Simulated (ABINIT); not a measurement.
**Beyond one shot: BaZrSe3 (P1)**

Wanted: G0W0 and self-consistent gaps of BaZrSe3 (P1), with the cost of the cycles.

Program: ABINIT 10.8.3. Level of theory: PBEsol and many-body steps on it, plane waves. Results are calculated unless marked as measured.

Report form: the programs' logs are mostly left out.

### 1. Starting point

Symmetry: P1, No. 1, triclinic system. Conventional cell: a = 5.287 Å, b = 5.296 Å, c = 5.309 Å, α = 89.89°, β = 89.91°, γ = 89.96°. Nearest to Ba lie 12 Se at 3.63 to 3.88 Å. Zr has 6 Se at 2.57 to 2.75 Å nearest. Nearest to Se lie 2 Zr at 2.61 to 2.70 Å and 4 Ba at 3.69 to 3.80 Å. Se has 2 Zr at 2.62 to 2.69 Å and 4 Ba at 3.63 to 3.88 Å nearest. Nearest to Se lie 2 Zr at 2.57 to 2.75 Å and 4 Ba at 3.71 to 3.77 Å. Farther neighbours and most contacts between anions are not listed.

As a file:

```cif
data_structure
_symmetry_space_group_name_H-M 'P1'
_symmetry_Int_Tables_number 1
_cell_length_a 5.2874
_cell_length_b 5.2964
_cell_length_c 5.3095
_cell_angle_alpha 89.891
_cell_angle_beta 89.914
_cell_angle_gamma 89.961
_cell_volume 148.69
loop_
_atom_site_label
_atom_site_type_symbol
_atom_site_symmetry_multiplicity
_atom_site_Wyckoff_symbol
_atom_site_fract_x
_atom_site_fract_y
_atom_site_fract_z
_atom_site_occupancy
Ba1 Ba 1 a 0.99864 0.99848 0.99867 1
Zr1 Zr 1 a 0.47658 0.49007 0.47673 1
Se1 Se 1 a 0.48832 0.99851 0.50269 1
Se2 Se 1 a 0.98384 0.51164 0.51854 1
Se3 Se 1 a 0.49261 0.50131 0.99337 1
```

The cell and positions are those that the Materials Project relaxed with its own functionals (PBE, PBE+U or r2SCAN), kept fixed. Spin-orbit coupling is left out unless a step names it.

### 2. Empty states on the mesh, 2×2×2 mesh, 118 bands

This step: ABINIT 10.8.3; DFT, PBEsol, plane waves, norm-conserving pseudopotentials.

The sums over transitions need many empty states on a uniform mesh; this step solves for them.

Input file run.abi:

```
acell 3*1.0 Angstrom
rprim 
  5.287383000000 -0.000000000000 -0.000000000000
  0.003576000000 5.296392000000 -0.000000000000
  0.007950000000 0.010054000000 5.309462000000
ntypat 3
znucl 56 40 34
natom 5
typat 1 2 3 3 3
xred 
  0.998643000000 0.998478000000 0.998673000000
  0.476578000000 0.490069000000 0.476727000000
  0.488317000000 0.998506000000 0.502693000000
  0.983845000000 0.511636000000 0.518540000000
  0.492614000000 0.501310000000 0.993370000000
pp_dirpath "pseudos"
pseudos "Ba.upf, Zr.upf, Se.upf"
ecut 48
ngkpt 2 2 2
nshiftk 1
shiftk 0 0 0
kptopt 1
chksymbreak 0
iscf -2
irdden 1
istwfk *1
nband 118
nbdbuf 10
tolwfr 1e-09
nstep 60
prtvol 0
indata_prefix "in"
outdata_prefix "out"
tmpdata_prefix "tmp"
```

Run with:

```console
OMP_NUM_THREADS=1 mpirun -n 8 abinit run.abi > log
```

It took 74 s on 8 MPI ranks of Intel Xeon Platinum 8488C (Sapphire Rapids), shared host; peak memory 1.1 GiB; 9.8 min of CPU time.

Numbers from this step:

```
gap                                                           : 0.1584 eV
k of the valence top                                          : 0.5, 0.5, 0.5
k of the conduction bottom                                    : 0, 0, 0
least direct gap                                              : 0.6966 eV
k points computed                                             : 8
lowest point of the top converged band, above the valence top : 24.78 eV
```

On this mesh the gap is 0.158 eV.

The density comes from a self-consistent run that is not shown.

### 3. Screening, 2×2×2 mesh, 108 bands, screening to 87.1 eV

The RPA dielectric matrix is built and inverted for each q.

This step: RPA screening on PBEsol, plane waves, norm-conserving pseudopotentials.

Edit run.abi of step 2 so:

```diff
@@ -23,10 +23,11 @@
 chksymbreak 0
-iscf -2
-irdden 1
 istwfk *1
-nband 118
-nbdbuf 10
-tolwfr 1e-09
-nstep 60
-prtvol 0
+occopt 1
+irdwfk 1
+optdriver 3
+nband 108
+ecuteps 3.2
+inclvkb 2
+awtr 1
+symchi 1
 indata_prefix "in"
```

Run time: 76 s. Hardware: 8 MPI ranks; peak memory 5.3 GiB.

This step gave:

```
ε∞ with local fields, on this mesh, along the program's q direction : 24.36
the same without local fields                                       : 31.13
plasma frequency                                                    : 29.52 eV
plane waves in the screening matrix                                 : 257
```

Local fields lower ε∞ by 22 %. On a Γ-centred mesh this coarse the value itself is usually too large, while a short band sum pulls it down.

### 4. G0W0

The self-energy is evaluated for the states that the input lists, and the levels follow from it, in one-shot runs by the linearised quasiparticle equation.

This step: G0W0 on PBEsol, plane waves, norm-conserving pseudopotentials.

Edit run.abi of step 3 so:

```diff
@@ -26,8 +26,17 @@
 irdwfk 1
-optdriver 3
+optdriver 4
 nband 108
+gwcalctyp 0
+ecutsigx 48
+symsigma 1
+nkptgw 2
+kptgw 
+  0.5000000000 0.5000000000 0.5000000000
+  0.0000000000 0.0000000000 0.0000000000
+bdgw 
+  46 49
+  46 49
 ecuteps 3.2
-inclvkb 2
-awtr 1
-symchi 1
+irdscr 1
+ppmodel 1
 indata_prefix "in"
```

Wall time 8.5 s (8 MPI ranks); peak memory 2.7 GiB; 65 s of CPU time.

This step gave:

* G0W0 gap on the points computed: 0.7750 eV
* starting gap on the mesh: 0.1584 eV
* k of the valence top: 0.5, 0.5, 0.5
* k of the conduction bottom: 0, 0, 0
* Z at the valence top: 0.788
* Z at the conduction bottom: 0.792
* least direct G0W0 gap on the computed points: 1.336 eV

The gap on the mesh goes from 0.16 eV to 0.78 eV, a correction of +0.62 eV.

### 5. Self-consistent COHSEX, cycle 1

This step: self-consistent COHSEX on PBEsol, plane waves, norm-conserving pseudopotentials.

Edit run.abi of step 4 so:

```diff
@@ -28,15 +28,27 @@
 nband 108
-gwcalctyp 0
+gwcalctyp 27
 ecutsigx 48
-symsigma 1
-nkptgw 2
+symsigma 0
+nkptgw 8
 kptgw 
+  0.0000000000 0.0000000000 0.0000000000
+  0.5000000000 0.0000000000 0.0000000000
+  0.0000000000 0.5000000000 0.0000000000
+  0.5000000000 0.5000000000 0.0000000000
+  0.0000000000 0.0000000000 0.5000000000
+  0.5000000000 0.0000000000 0.5000000000
+  0.0000000000 0.5000000000 0.5000000000
   0.5000000000 0.5000000000 0.5000000000
-  0.0000000000 0.0000000000 0.0000000000
 bdgw 
-  46 49
-  46 49
+  39 53
+  39 53
+  39 53
+  39 53
+  39 53
+  39 53
+  39 53
+  39 53
 ecuteps 3.2
 irdscr 1
-ppmodel 1
+rhoqpmix 0.3
 indata_prefix "in"
```

Wall time 34 s (8 MPI ranks); peak memory 6.9 GiB.

This step gave:

| Item | Value |
| --- | --- |
| quasiparticle gap on the mesh | 0.8220 eV |
| gap of the density functional on the mesh | 0.1584 eV |
| k of the valence top | 0.5, 0.5, 0.5 |
| k of the conduction bottom | 0, 0, 0 |
| Z at the valence top | 1 |
| Z at the conduction bottom | 1 |
| least direct quasiparticle gap on the computed points | 1.476 eV |

Against G0W0 in ABINIT (2×2×2 mesh, 108 bands, screening to 87.1 eV, Godby-Needs plasmon pole), the gap moves by +0.047 eV.

### 6. Screening, 2×2×2 mesh, 108 bands, screening to 87.1 eV

This step: RPA screening on PBEsol, plane waves, norm-conserving pseudopotentials.

Input file run.abi:

```
acell 3*1.0 Angstrom
rprim 
  5.287383000000 -0.000000000000 -0.000000000000
  0.003576000000 5.296392000000 -0.000000000000
  0.007950000000 0.010054000000 5.309462000000
ntypat 3
znucl 56 40 34
natom 5
typat 1 2 3 3 3
xred 
  0.998643000000 0.998478000000 0.998673000000
  0.476578000000 0.490069000000 0.476727000000
  0.488317000000 0.998506000000 0.502693000000
  0.983845000000 0.511636000000 0.518540000000
  0.492614000000 0.501310000000 0.993370000000
pp_dirpath "pseudos"
pseudos "Ba.upf, Zr.upf, Se.upf"
ecut 48
ngkpt 2 2 2
nshiftk 1
shiftk 0 0 0
kptopt 1
chksymbreak 0
istwfk *1
occopt 1
irdwfk 1
optdriver 3
nband 108
ecuteps 3.2
inclvkb 2
awtr 1
symchi 1
gwcalctyp 27
nfreqre 1
nfreqim 0
mbpt_sciss 0.892 eV
nqptdm 1
qptdm 
  0 0 0
indata_prefix "in"
outdata_prefix "out"
tmpdata_prefix "tmp"
```

It took 41 s on 8 MPI ranks; peak memory 5.3 GiB.

This step gave:

| Property | Result |
| --- | --- |
| ε∞ with local fields, on this mesh, along the program's q direction | 17.52 |
| the same without local fields | 20.84 |
| plasma frequency | 29.52 eV |
| plane waves in the screening matrix | 257 |

This screening uses the functional's bands under a rigid shift, the mean opening of the cycle before.

### 7. Screening, 2×2×2 mesh, 108 bands, screening to 87.1 eV

This step: RPA screening on PBEsol from quasiparticle energies and orbitals, plane waves, norm-conserving pseudopotentials.

Edit run.abi of step 6 so:

```diff
@@ -35,6 +35,12 @@
 nfreqim 0
-mbpt_sciss 0.892 eV
-nqptdm 1
+irdqps 1
+nqptdm 7
 qptdm 
-  0 0 0
+  0.5000000000 0.0000000000 0.0000000000
+  0.0000000000 0.5000000000 0.0000000000
+  0.5000000000 0.5000000000 0.0000000000
+  0.0000000000 0.0000000000 0.5000000000
+  0.5000000000 0.0000000000 0.5000000000
+  0.0000000000 0.5000000000 0.5000000000
+  0.5000000000 0.5000000000 0.5000000000
 indata_prefix "in"
```

Input file mrgscr.stdin:

```
2
merged
q0_SCR
out_SCR
1
```

Run with:

```console
OMP_NUM_THREADS=1 mpirun -n 8 abinit run.abi > log; mrgscr < mrgscr.stdin
```

Elapsed: 24 s, on 8 MPI ranks; peak memory 4.8 GiB.

This step gave:

| Item | Value |
| --- | --- |
| plasma frequency | 29.52 eV |
| plane waves in the screening matrix | 257 |

This screening reads the quasiparticle levels of the cycle before.

### 8. Self-consistent COHSEX, cycle 2

The corrected levels of the last cycle go back in.

This step: self-consistent COHSEX on PBEsol, plane waves, norm-conserving pseudopotentials.

Edit run.abi of step 7 so:

```diff
@@ -26,14 +26,10 @@
 irdwfk 1
-optdriver 3
+optdriver 4
 nband 108
-ecuteps 3.2
-inclvkb 2
-awtr 1
-symchi 1
 gwcalctyp 27
-nfreqre 1
-nfreqim 0
-irdqps 1
-nqptdm 7
-qptdm 
+ecutsigx 48
+symsigma 0
+nkptgw 8
+kptgw 
+  0.0000000000 0.0000000000 0.0000000000
   0.5000000000 0.0000000000 0.0000000000
@@ -45,2 +41,15 @@
   0.5000000000 0.5000000000 0.5000000000
+bdgw 
+  39 53
+  39 53
+  39 53
+  39 53
+  39 53
+  39 53
+  39 53
+  39 53
+ecuteps 3.2
+irdscr 1
+irdqps 1
+rhoqpmix 0.3
 indata_prefix "in"
```

Run with:

```console
OMP_NUM_THREADS=1 mpirun -n 8 abinit run.abi > log
```

Wall time 33 s (8 MPI ranks); peak memory 6.9 GiB.

This step gave:

```yaml
quasiparticle_gap_on_the_mesh: 0.9960 eV
gap_of_the_density_functional_on_the_mesh: 0.1584 eV
k_of_the_valence_top: 0.5, 0.5, 0.5
k_of_the_conduction_bottom: 0, 0, 0
least_direct_quasiparticle_gap_on_the_computed_points: 1.672 eV
```

Against the cycle before, the gap moves by +0.174 eV.

### 9. Screening, 2×2×2 mesh, 108 bands, screening to 87.1 eV

This step: RPA screening on PBEsol, plane waves, norm-conserving pseudopotentials.

Input file run.abi:

```
acell 3*1.0 Angstrom
rprim 
  5.287383000000 -0.000000000000 -0.000000000000
  0.003576000000 5.296392000000 -0.000000000000
  0.007950000000 0.010054000000 5.309462000000
ntypat 3
znucl 56 40 34
natom 5
typat 1 2 3 3 3
xred 
  0.998643000000 0.998478000000 0.998673000000
  0.476578000000 0.490069000000 0.476727000000
  0.488317000000 0.998506000000 0.502693000000
  0.983845000000 0.511636000000 0.518540000000
  0.492614000000 0.501310000000 0.993370000000
pp_dirpath "pseudos"
pseudos "Ba.upf, Zr.upf, Se.upf"
ecut 48
ngkpt 2 2 2
nshiftk 1
shiftk 0 0 0
kptopt 1
chksymbreak 0
istwfk *1
occopt 1
irdwfk 1
optdriver 3
nband 108
ecuteps 3.2
inclvkb 2
awtr 1
symchi 1
gwcalctyp 27
nfreqre 1
nfreqim 0
mbpt_sciss 1.078 eV
nqptdm 1
qptdm 
  0 0 0
indata_prefix "in"
outdata_prefix "out"
tmpdata_prefix "tmp"
```

It took 40 s on 8 MPI ranks; peak memory 5.4 GiB; 5.3 min of CPU time.

Numbers from this step:

| Quantity | Value |
| --- | --- |
| ε∞ with local fields, on this mesh, along the program's q direction | 16.63 |
| the same without local fields | 19.62 |
| plasma frequency | 29.52 eV |
| plane waves in the screening matrix | 257 |

This screening uses the functional's bands under a rigid shift, the mean opening of the cycle before.

### 10. Screening, 2×2×2 mesh, 108 bands, screening to 87.1 eV

This step: RPA screening on PBEsol from quasiparticle energies and orbitals, plane waves, norm-conserving pseudopotentials.

Edit run.abi of step 9 so:

```diff
@@ -35,6 +35,12 @@
 nfreqim 0
-mbpt_sciss 1.078 eV
-nqptdm 1
+irdqps 1
+nqptdm 7
 qptdm 
-  0 0 0
+  0.5000000000 0.0000000000 0.0000000000
+  0.0000000000 0.5000000000 0.0000000000
+  0.5000000000 0.5000000000 0.0000000000
+  0.0000000000 0.0000000000 0.5000000000
+  0.5000000000 0.0000000000 0.5000000000
+  0.0000000000 0.5000000000 0.5000000000
+  0.5000000000 0.5000000000 0.5000000000
 indata_prefix "in"
```

mrgscr.stdin is that of step 7.

Run with:

```console
OMP_NUM_THREADS=1 mpirun -n 8 abinit run.abi > log; mrgscr < mrgscr.stdin
```

Elapsed: 23 s, on 8 MPI ranks; peak memory 4.8 GiB.

Numbers from this step:

- plasma frequency: 29.52 eV
- plane waves in the screening matrix: 257

This screening reads the quasiparticle levels of the cycle before.

### 11. Self-consistent COHSEX, cycle 3

This step: self-consistent COHSEX on PBEsol, plane waves, norm-conserving pseudopotentials.

Edit run.abi of step 10 so:

```diff
@@ -26,14 +26,10 @@
 irdwfk 1
-optdriver 3
+optdriver 4
 nband 108
-ecuteps 3.2
-inclvkb 2
-awtr 1
-symchi 1
 gwcalctyp 27
-nfreqre 1
-nfreqim 0
-irdqps 1
-nqptdm 7
-qptdm 
+ecutsigx 48
+symsigma 0
+nkptgw 8
+kptgw 
+  0.0000000000 0.0000000000 0.0000000000
   0.5000000000 0.0000000000 0.0000000000
@@ -45,2 +41,15 @@
   0.5000000000 0.5000000000 0.5000000000
+bdgw 
+  39 53
+  39 53
+  39 53
+  39 53
+  39 53
+  39 53
+  39 53
+  39 53
+ecuteps 3.2
+irdscr 1
+irdqps 1
+rhoqpmix 0.3
 indata_prefix "in"
```

Run with:

```console
OMP_NUM_THREADS=1 mpirun -n 8 abinit run.abi > log
```

The job ended after 33 s (8 MPI ranks; peak memory 6.9 GiB).

Numbers from this step:

```yaml
quasiparticle_gap_on_the_mesh: 0.9160 eV
gap_of_the_density_functional_on_the_mesh: 0.1584 eV
k_of_the_valence_top: 0.5, 0.5, 0.5
k_of_the_conduction_bottom: 0, 0, 0
least_direct_quasiparticle_gap_on_the_computed_points: 1.619 eV
```

Against the cycle before, the gap moves by −0.080 eV.

### 12. Screening, 2×2×2 mesh, 108 bands, screening to 87.1 eV

This step: RPA screening on PBEsol, plane waves, norm-conserving pseudopotentials.

Input file run.abi:

```
acell 3*1.0 Angstrom
rprim 
  5.287383000000 -0.000000000000 -0.000000000000
  0.003576000000 5.296392000000 -0.000000000000
  0.007950000000 0.010054000000 5.309462000000
ntypat 3
znucl 56 40 34
natom 5
typat 1 2 3 3 3
xred 
  0.998643000000 0.998478000000 0.998673000000
  0.476578000000 0.490069000000 0.476727000000
  0.488317000000 0.998506000000 0.502693000000
  0.983845000000 0.511636000000 0.518540000000
  0.492614000000 0.501310000000 0.993370000000
pp_dirpath "pseudos"
pseudos "Ba.upf, Zr.upf, Se.upf"
ecut 48
ngkpt 2 2 2
nshiftk 1
shiftk 0 0 0
kptopt 1
chksymbreak 0
istwfk *1
occopt 1
irdwfk 1
optdriver 3
nband 108
ecuteps 3.2
inclvkb 2
awtr 1
symchi 1
gwcalctyp 27
nfreqre 1
nfreqim 0
mbpt_sciss 1.008 eV
nqptdm 1
qptdm 
  0 0 0
indata_prefix "in"
outdata_prefix "out"
tmpdata_prefix "tmp"
```

It took 40 s on 8 MPI ranks; peak memory 5.4 GiB; 5.3 min of CPU time.

This step gave:

```
ε∞ with local fields, on this mesh, along the program's q direction : 16.95
the same without local fields                                       : 20.06
plasma frequency                                                    : 29.52 eV
plane waves in the screening matrix                                 : 257
```

This screening uses the functional's bands under a rigid shift, the mean opening of the cycle before.

### 13. Screening, 2×2×2 mesh, 108 bands, screening to 87.1 eV

This step: RPA screening on PBEsol from quasiparticle energies and orbitals, plane waves, norm-conserving pseudopotentials.

Edit run.abi of step 12 so:

```diff
@@ -35,6 +35,12 @@
 nfreqim 0
-mbpt_sciss 1.008 eV
-nqptdm 1
+irdqps 1
+nqptdm 7
 qptdm 
-  0 0 0
+  0.5000000000 0.0000000000 0.0000000000
+  0.0000000000 0.5000000000 0.0000000000
+  0.5000000000 0.5000000000 0.0000000000
+  0.0000000000 0.0000000000 0.5000000000
+  0.5000000000 0.0000000000 0.5000000000
+  0.0000000000 0.5000000000 0.5000000000
+  0.5000000000 0.5000000000 0.5000000000
 indata_prefix "in"
```

mrgscr.stdin is that of step 10.

Run with:

```console
OMP_NUM_THREADS=1 mpirun -n 8 abinit run.abi > log; mrgscr < mrgscr.stdin
```

Wall time 23 s (8 MPI ranks); peak memory 4.8 GiB; 3 min of CPU time.

Numbers from this step:

| Property | Result |
| --- | --- |
| plasma frequency | 29.52 eV |
| plane waves in the screening matrix | 257 |

This screening reads the quasiparticle levels of the cycle before.

### 14. Self-consistent COHSEX, cycle 4

This step: self-consistent COHSEX on PBEsol, plane waves, norm-conserving pseudopotentials.

Edit run.abi of step 13 so:

```diff
@@ -26,14 +26,10 @@
 irdwfk 1
-optdriver 3
+optdriver 4
 nband 108
-ecuteps 3.2
-inclvkb 2
-awtr 1
-symchi 1
 gwcalctyp 27
-nfreqre 1
-nfreqim 0
-irdqps 1
-nqptdm 7
-qptdm 
+ecutsigx 48
+symsigma 0
+nkptgw 8
+kptgw 
+  0.0000000000 0.0000000000 0.0000000000
   0.5000000000 0.0000000000 0.0000000000
@@ -45,2 +41,15 @@
   0.5000000000 0.5000000000 0.5000000000
+bdgw 
+  39 53
+  39 53
+  39 53
+  39 53
+  39 53
+  39 53
+  39 53
+  39 53
+ecuteps 3.2
+irdscr 1
+irdqps 1
+rhoqpmix 0.3
 indata_prefix "in"
```

Run with:

```console
OMP_NUM_THREADS=1 mpirun -n 8 abinit run.abi > log
```

The job ended after 33 s (8 MPI ranks; peak memory 6.9 GiB).

Numbers from this step:

```
quasiparticle gap on the mesh                         : 0.8090 eV
gap of the density functional on the mesh             : 0.1584 eV
k of the valence top                                  : 0.5, 0.5, 0.5
k of the conduction bottom                            : 0, 0, 0
least direct quasiparticle gap on the computed points : 1.535 eV
```

Against the cycle before, the gap moves by −0.107 eV.

### 15. Screening, 2×2×2 mesh, 108 bands, screening to 87.1 eV

This step: RPA screening on PBEsol, plane waves, norm-conserving pseudopotentials.

Input file run.abi:

```
acell 3*1.0 Angstrom
rprim 
  5.287383000000 -0.000000000000 -0.000000000000
  0.003576000000 5.296392000000 -0.000000000000
  0.007950000000 0.010054000000 5.309462000000
ntypat 3
znucl 56 40 34
natom 5
typat 1 2 3 3 3
xred 
  0.998643000000 0.998478000000 0.998673000000
  0.476578000000 0.490069000000 0.476727000000
  0.488317000000 0.998506000000 0.502693000000
  0.983845000000 0.511636000000 0.518540000000
  0.492614000000 0.501310000000 0.993370000000
pp_dirpath "pseudos"
pseudos "Ba.upf, Zr.upf, Se.upf"
ecut 48
ngkpt 2 2 2
nshiftk 1
shiftk 0 0 0
kptopt 1
chksymbreak 0
istwfk *1
occopt 1
irdwfk 1
optdriver 3
nband 108
ecuteps 3.2
inclvkb 2
awtr 1
symchi 1
gwcalctyp 27
nfreqre 1
nfreqim 0
mbpt_sciss 0.910 eV
nqptdm 1
qptdm 
  0 0 0
indata_prefix "in"
outdata_prefix "out"
tmpdata_prefix "tmp"
```

Elapsed: 39 s, on 8 MPI ranks; peak memory 5.3 GiB; 5.1 min of CPU time.

Numbers from this step:

```yaml
eps_infinity_with_local_fields_on_this_mesh_along_the_program_s_q_direction: 17.43
the_same_without_local_fields: 20.72
plasma_frequency: 29.52 eV
plane_waves_in_the_screening_matrix: 257
```

This screening uses the functional's bands under a rigid shift, the mean opening of the cycle before.

### 16. Screening, 2×2×2 mesh, 108 bands, screening to 87.1 eV

This step: RPA screening on PBEsol from quasiparticle energies and orbitals, plane waves, norm-conserving pseudopotentials.

Edit run.abi of step 15 so:

```diff
@@ -35,6 +35,12 @@
 nfreqim 0
-mbpt_sciss 0.910 eV
-nqptdm 1
+irdqps 1
+nqptdm 7
 qptdm 
-  0 0 0
+  0.5000000000 0.0000000000 0.0000000000
+  0.0000000000 0.5000000000 0.0000000000
+  0.5000000000 0.5000000000 0.0000000000
+  0.0000000000 0.0000000000 0.5000000000
+  0.5000000000 0.0000000000 0.5000000000
+  0.0000000000 0.5000000000 0.5000000000
+  0.5000000000 0.5000000000 0.5000000000
 indata_prefix "in"
```

mrgscr.stdin is that of step 13.

Run with:

```console
OMP_NUM_THREADS=1 mpirun -n 8 abinit run.abi > log; mrgscr < mrgscr.stdin
```

It took 23 s on 8 MPI ranks; peak memory 4.8 GiB; 3.1 min of CPU time.

Numbers from this step:

```
plasma frequency                    : 29.52 eV
plane waves in the screening matrix : 257
```

This screening reads the quasiparticle levels of the cycle before.

(Continued in part 2 of 2.)

[Paths, hosts, dates, memory and timing lines, banners, echoed tables and standing remarks are left out of the program output.]

[Logs are printed without paths, hosts, clocks, repeated set-up lines and the standing remarks that a program may print on its own settings, such as how far it seeks lower states.]

[Runs of the session that timed out or met a known fault of the program may be left out.]

[Hosts, paths, dates, database ids (printed as entryN), source tags and the programs' standing remarks are cut or masked in the printed files.]

[G0W0 gaps are taken among the corrected bands and points alone; a level outside them can change the order at an edge.]

[Where the unnamed code stands beside ABINIT at settings called matched, ABINIT's density can come from a denser mesh and the files from another edition; pairs whose starting gaps differed by over 0.03 eV were left out, so agreement reads better than it is.]
